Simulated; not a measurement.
# Simulated STM of Co monolayer on Hf(0001), started ferromagnetic, part 3 of 5

What would an STM show on Co monolayer on Hf(0001), started ferromagnetic at several biases?

Plane-wave DFT, PBE, built-in PAW (the session's first sound run).

So far, work function, upper face (eV): step 2 (relaxation) 4.08.

**3. Images and spectra (continued)**

Level of this step: plane-wave DFT, PBE, built-in PAW; Tersoff-Hamann images.

Band density in the ca plane at fractional y = 0.000, with atoms of Hf and Co within 0.2 Å of it.

Ten steps, logarithmic in the rise over the least value, from '0' (0.00 × 1e-1 Å⁻³) to '9' (8.36 × 1e-1 Å⁻³), each cell a mean:
```
33211111222333332222212588531000000000000000
32111111122222222222211245211000000000000000
21111111111122111112211222110000000000000000
21111211111122111112211111100000000000000000
21111211111122111112211111100000000000000000
21111111111122211112211222110000000000000000
32111111122222222222211255311000000000000000
33211111222333332222212588531000000000000000
33211111223333332222212699631000000000000000
32211111222233222222211366321000000000000000
22111111111222211122211233210000000000000000
21111111111122111112211111100000000000000000
21111221111122111112211111100000000000000000
21111111111122111112211111100000000000000000
22111111111222211122211233210000000000000000
32211111222233222222211366421000000000000000
33211111223333332222212699631000000000000000
```
Columns run along c (16.0 Å, from fractional 0.34 to 0.94 of the cell), rows up along a (6.4 Å). Atoms in or near the plane, at fractional coordinates: Hf at (0.51, 0.00), Hf at (0.51, 0.50), Co at (0.67, 0.00), Co at (0.67, 0.50).

Band density in the ca plane at fractional y = 0.000, with atoms of Hf and Co within 0.2 Å of it.

Ten steps, logarithmic in the rise over the least value, from '0' (0.0 Å⁻³) to '9' (4.4 Å⁻³), each cell a mean:
```
22211111112222221111111588520000000000000000
21111111111122111111111344310000000000000000
11111111111122111111111122110000000000000000
11111111111111111111111111100000000000000000
11111111111111111111111111100000000000000000
11111111111122111111111122110000000000000000
21111111111122111111111344310000000000000000
22211111112222221111111588520000000000000000
22221111112222221111101599620000000000000000
22111111111222211111111466420000000000000000
11111111111122111111111233210000000000000000
11111111111112111111111111100000000000000000
11111111111111111111110001000000000000000000
11111111111112111111111111100000000000000000
11111111111122111111111233210000000000000000
22111111111222211111111466420000000000000000
22221111112222221111101599620000000000000000
```
Columns run along c (16.0 Å, from fractional 0.34 to 0.94 of the cell), rows up along a (6.4 Å). Atoms in or near the plane, at fractional coordinates: Hf at (0.51, 0.00), Hf at (0.51, 0.50), Co at (0.67, 0.00), Co at (0.67, 0.50).

By hand: a state at energy E under a flat barrier decays with κ = 0.512 √(barrier in eV) Å⁻¹. For the window at +0.3 V the mean barrier is 4.09 − (+0.15) = 3.94 eV, so κ = 1.02 Å⁻¹ for states at the zone centre; the fit gives 1.07 Å⁻¹. It is larger, as for states with momentum along the surface, which decay faster.

Over the biases and setpoints the corrugation runs from 0.0091 to 0.076 Å.

**4. Another functional: hamiltonian.xc = "rpbe"**

This step: plane-wave DFT, RPBE, built-in PAW; Tersoff-Hamann images, but for the change named below.

The geometry is kept and the functional is RPBE; other changes against the main runs: but for the change named below files.

The input, input.yaml:

```yaml
crystal:
  lattice:
    - [6.4, 0.0, 0.0]
    - [1.6, 2.7712812921, 0.0]
    - [0.0, 0.0, 26.6995584]
  atoms:
    - { symbol: Hf, position: [0.0, 0.0, 0.3183573253] }
    - { symbol: Hf, position: [0.5, 0.0, 0.3183573253] }
    - { symbol: Hf, position: [0.33333333, 0.66666667, 0.4131603914] }
    - { symbol: Hf, position: [0.83333333, 0.66666667, 0.4131603914] }
    - { symbol: Hf, position: [1.62e-08, -1.62e-08, 0.508971706] }
    - { symbol: Hf, position: [0.5000000162, -1.62e-08, 0.508971706] }
    - { symbol: Hf, position: [0.3333333629, 0.6666666371, 0.6070884256] }
    - { symbol: Hf, position: [0.8333333629, 0.6666666371, 0.6070884256] }
    - { symbol: Co, position: [3.55e-08, -3.55e-08, 0.6719077996], spin: 3.0 }
    - { symbol: Co, position: [0.5000000355, -3.55e-08, 0.6719077996], spin: 3.0 }
magnetization:
  spin_polarized: true
kpoints:
  mp_grid: { grid: [12, 24, 1] }
hamiltonian:
  xc: rpbe
scf:
  occupations: { method: fermi_dirac, width: 0.05 }
  convergence: { dr2_threshold: 1.0e-09 }
  n_extra_bands: 22
efield:
  axis: 3
  dipole_correction: true
  ramp_position: 0.97
  ramp_width: 0.06
output:
  band_densities: [{ e_range: [-1.0, 0] }, { e_range: [0, 1.0] }]
  write_potential: true
  write_density: true
  volumetric_format: npy
```

On the command line:

```sh
> dft run input.yaml --threads 4 --pin off --max-ram 12288MiB --backend cpu --events-out ev --progress --plain --runs-dir out
```

Numbers of over 12 decimals in the logs are rounded to 6 here.

Output:

```text
[...]
Crystal: 10 atoms, lattice volume = 473.549 Å³
Basis set: ecut = 420 eV, 9297 PW (Γ)
Bands: 143, of which v1, the nominal top of the filled ones, is band 121 counted from 1 (120 counted from 0)
Symmetry: 4 space group operations
k-points: 85 of 288 (time reversal used)
[...]
Starting moments: Σ|m| = 6 μB on 2 of 10 sites
[...]
SCF iter   1: F=—  HF=-136130.567606 eV  |F-HF|=—  |Δ(HF+E_count)|=         —  Δρ=4.13e-2 (↑3.60e-2 ↓4.13e-2)  dr2=8.51e1  dr2_m=5.26e0  M=2.972 μB ∫|m|=3.928 μB  β_m=0.59  ethr=3.10e-3  p=-0.000 e·Å  D=-6.75e-9 V/Å  ΔV_dip=0.00 eV  dr2_dipole=2.35e1  V_vac-E_F(+/−)=6.64/6.64 eV  ⟨swp⟩=7.5  Hψ=81202  notcnv=0  defer=89
[...]
SCF iter  34: F=-136128.146964 eV  HF=-136128.146964 eV  |F-HF|=1.02e-9  |Δ(HF+E_count)|=   1.08e-9  Δρ=1.44e-7 (↑6.78e-8 ↓1.44e-7)  dr2=6.46e-10  dr2_m=2.12e-11  M=3.510 μB ∫|m|=4.457 μB  ethr=1.00e-12  p=0.028 e·Å  D=1.06e-2 V/Å  ΔV_dip=-0.28 eV  dr2_dipole=2.99e-10  V_vac-E_F(+/−)=3.90/4.18 eV  ⟨swp⟩=11.2  Hψ=98202  notcnv=0
SCF 1 converged in 34 iterations: F = -136128.146964 eV  dr2 = 6.46e-10
[...]
at 5 of the mixer's solves, the last at iteration 18, it left a direction of its history that read negative out of its fit and stepped the other way along it
[...]
SCF converged after 34 iterations
Magnetization: 3.5101 μB (122.7551 up, 119.2449 down)
Absolute magnetization: 4.4660 μB (∫|ρ↑−ρ↓|, with the PAW one-centre terms)
[...]
Per-site moments (μB) at R_I (Å): [(0.210178, 1.292666), (0.210178, 1.292666), (-0.014852, 1.292666), (-0.014852, 1.292666), (0.056595, 1.301652), (0.056595, 1.301652), (-0.062049, 1.044243), (-0.062049, 1.044243), (1.343092, 1.044243), (1.343092, 1.044243)]
Free energy (F): -136128.146964 eV
[...]
Internal energy: -136128.052273 eV  (E = F + TS)
E sigma→0 (E₀):  -136128.099618 eV
Entropy (-TS):   -0.094690 eV (-9.469 meV/atom)
Fermi energy:    6.152370 eV
Dipole field:    D = 0.010639 V/Å  (p = 0.027841 e·Å, saw-weighted, corrected)
Work function:   Φ+ = 3.8951 eV   Φ− = 4.1792 eV
[...]
--- Band table (eV; the first three rows and the last of 170) ---
  k-point 0 ↑: bands = [... 117 lower, 5.2857, 5.8418, 5.9045, 6.3402, 6.4711, 6.5841, 7.2346, 7.3080, ... 18 higher]
  k-point 1 ↑: bands = [... 117 lower, 5.3028, 5.8681, 5.9015, 6.3226, 6.4154, 6.5725, 7.1525, 7.1703, ... 18 higher]
  k-point 2 ↑: bands = [... 117 lower, 5.3423, 5.8844, 5.9294, 6.2600, 6.2612, 6.5471, 6.9387, 6.9574, ... 18 higher]
  k-point 84 ↓: bands = [... 117 lower, 5.5914, 5.8185, 5.8185, 6.2765, 6.2765, 6.4494, 6.4494, 6.7422, ... 18 higher]
--- Band densities, each state counted as filled ---
  window                                       electrons  max residual (eV)  cut levels
  e_range: [-1, 0]                   6.104167 + 7.902778             2.0e-6           0
  e_range: [0, 1]                    5.642361 + 7.590278             5.0e-4           0
```

Run time: 31 min. Hardware: 4 threads of Arm Neoverse V1, shared host; peak memory 9.9 GiB; 2 h of CPU time.

This step gave:

```yaml
energy_at_zero_smearing: -136128.0996 eV
total_moment: 3.510 μB
work_function_upper_face: 3.895 eV
work_function_lower_face: 4.179 eV
dipole_along_the_normal: 0.02784 e·Å
decay_constant_at_minus_1_v: 1.142 Å⁻¹
decay_constant_at_plus_1_v: 0.9388 Å⁻¹
step_between_the_vacuum_levels: -0.2840 eV
```

Tip height over the top atom over a1 and a2. Constant current at the density 6.207e-05 e/Å^3, sample bias -1 V.

Ten even steps from '_' (3.473 Å) to '@' (3.512 Å):
```
____::==##%%%%%%**==..____::==**%%%%%%##==::__
____::==**%%%%%%##++::..__..==**##%%%%##++--..
....::==**%%%%%%##++--....::--**##%%%%##**==::
::::::==**##%%%%%%**==--::::==++##%%%%%%##++--
------==**##%%%%%%##++==----==**##%%%%%%##**==
++====++**##%%%%%%##**++======**##%%%%%%%%##++
**++++++**##%%%%%%%%##**++++++**##%%%%%%%%##**
##******##%%%%%%%%%%%%##******####%%%%@@%%%%##
##########%%%%%%%%%%%%%%########%%%%%%%%%%%%%%
%%%%####%%%%%%%%%%%%%%%%%%####%%%%%%%%%%%%%%%%
%%%%%%%%%%%%%%%%%%%%%%%%%%%%%%%%%%%%%%%%%%%%%%
%%@@@@@@@@%%%%%%%%%%%%%%%%@@@@@@@@%%%%%%%%%%%%
%%@@@@@@@@@@%%%%%%##%%%%@@@@@@@@@@%%%%%%##%%%%
%%@@@@@@@@@@%%%%######%%%%@@@@@@@@%%%%######%%
##%%@@@@@@@@%%####****##%%@@@@@@@@%%%%##****##
##%%@@@@@@@@%%##**++****##%%@@@@@@%%##****++**
**##%%@@@@@@%%##**++++++##%%@@@@@@%%##**++++++
++**%%@@@@@@%%##++======**##%%@@@@%%##**======
--++##%%@@@@%%##++------++**%%@@@@%%##++==----
::==**%%@@@@%%##++--::::--++##@@@@%%##++--::::
..--++##%%@@%%##++::....::==##%%@@%%##++--....
__::==**%%@@%%##++::..__..--**%%@@%%##++--..__
__..--**##%%%%##++--..__..--++##%%%%%%**--..__
____--++##%%%%##**--..____::==##%%%%%%**==..__
```
Columns: a1 from 0 to 0.978; rows upwards: a2 from 0 to 0.958.

Tip height over the top atom over a1 and a2. Constant current at the density 6.319e-05 e/Å^3, sample bias -1 V, tip polarisation 0.4 along the up spin.

Ten even steps from '_' (3.490 Å) to '@' (3.506 Å):
```
********++++++++****************++++++++******
********++==--==++************++++====++++****
********++------==++**********++==------++****
********++--::::--==++********++--::..--==++**
********++--....::--++********++--......--++**
**####**++--..__..--++**####**++--..__..::==**
**##%%**++--..____::==**##%%##**==..____..--**
**%%%%##**--..____..--**##%%%%**==::____..--++
**%%%%%%**++::____..--++##%%%%##++--..__..--++
**%%%%%%##++--..__..--++##%%%%%%**--..__..--++
**%%%%@@%%**==::....--++##%%@@%%**++::....--++
**%%@@@@%%##++--..::--++##%%@@%%##++--::..--++
**%%@@@@@@%%**==------++##%%@@@@%%**++------++
**%%@@@@@@%%##++==--==++##%%@@@@%%##++==--==++
**%%@@@@@@@@%%**++==++**##%%@@@@@@%%**++====++
**%%@@@@@@@@%%##**++++**##%%@@@@@@%%##**++++**
**%%%%@@@@@@%%%%**++++**##%%@@@@@@@@%%****++**
**%%%%@@@@@@@@%%##******##%%@@@@@@@@%%##******
**##%%@@@@@@@@%%##******##%%@@@@@@@@%%%%******
**##%%%%@@@@%%%%%%******##%%%%%%@@%%%%%%##****
**##%%%%%%%%%%%%%%********##%%%%%%%%%%%%##****
****##%%%%%%%%%%##********##%%%%%%%%%%%%##****
******##******####**********####******##******
**********************************************
```
Columns: a1 from 0 to 0.978; rows upwards: a2 from 0 to 0.958.

Tip height over the top atom over a1 and a2. Constant current at the density 2.580e-04 e/Å^3, sample bias +1 V.

Ten even steps from '0' (3.477 Å) to '9' (3.533 Å):
```
99864212468998642124689
99864212368998742113579
89864211357898752112468
88864211246888753101357
78764210135677653101246
67664200024567643100135
56654200013456542100124
45553210012355542100013
34443210001334432100012
23333210001233332100012
12222211001122222110011
11222111111112221111111
11111112222211111122222
21111122333221111223332
32111123343321111233443
43111123455432111234554
53211124556542111235565
65311124566653211235676
76421124677764211235777
86531124678875321235788
87632124689986421235789
98642123689987531235799
99753123579998532135799
99853213579998642124689
```
Columns: a1 from 0 to 0.978; rows upwards: a2 from 0 to 0.958.

Tip height over the top atom over a1 and a2. Constant current at the density 2.180e-04 e/Å^3, sample bias +1 V, tip polarisation 0.4 along the up spin.

Ten even steps from '0' (3.477 Å) to '9' (3.529 Å):
```
99864223478998642224689
99864212468998753123579
99864211357898753112468
88864211246888753101357
78764210135787653101256
67764200024677653100245
56654200013566643100134
45554210012455543100023
34543210001345442100013
23443210001234432100012
23333211001223332210012
22222221111222222211112
22222222222222222222222
22222223333322222223333
33222233444332222234443
43222234455433222334554
54322234566543222345565
65422234667654322345676
76432235678765322346777
87532235688875422346788
98643234689986532246799
98753224689997532245799
99753224689998642235799
99864223579998642235789
```
Columns: a1 from 0 to 0.978; rows upwards: a2 from 0 to 0.958.

Site moment by atom:

```csv
atom,site moment (μB)
Hf1,0.21
Hf2,0.21
Hf3,-0.01
Hf4,-0.01
Hf5,0.06
Hf6,0.06
Hf7,-0.06
Hf8,-0.06
Co9,1.34
Co10,1.34
```

The work function comes to 3.90 eV, -0.20 eV from the first level.

[end of part 3 of 5]

[Logs are printed without paths, hosts, clocks, repeated set-up lines and the standing remarks that a program may print on its own settings, such as how far it seeks lower states.]

[Hosts, paths, dates, database ids (printed as entryN), source tags and the programs' standing remarks are cut or masked in the printed files.]
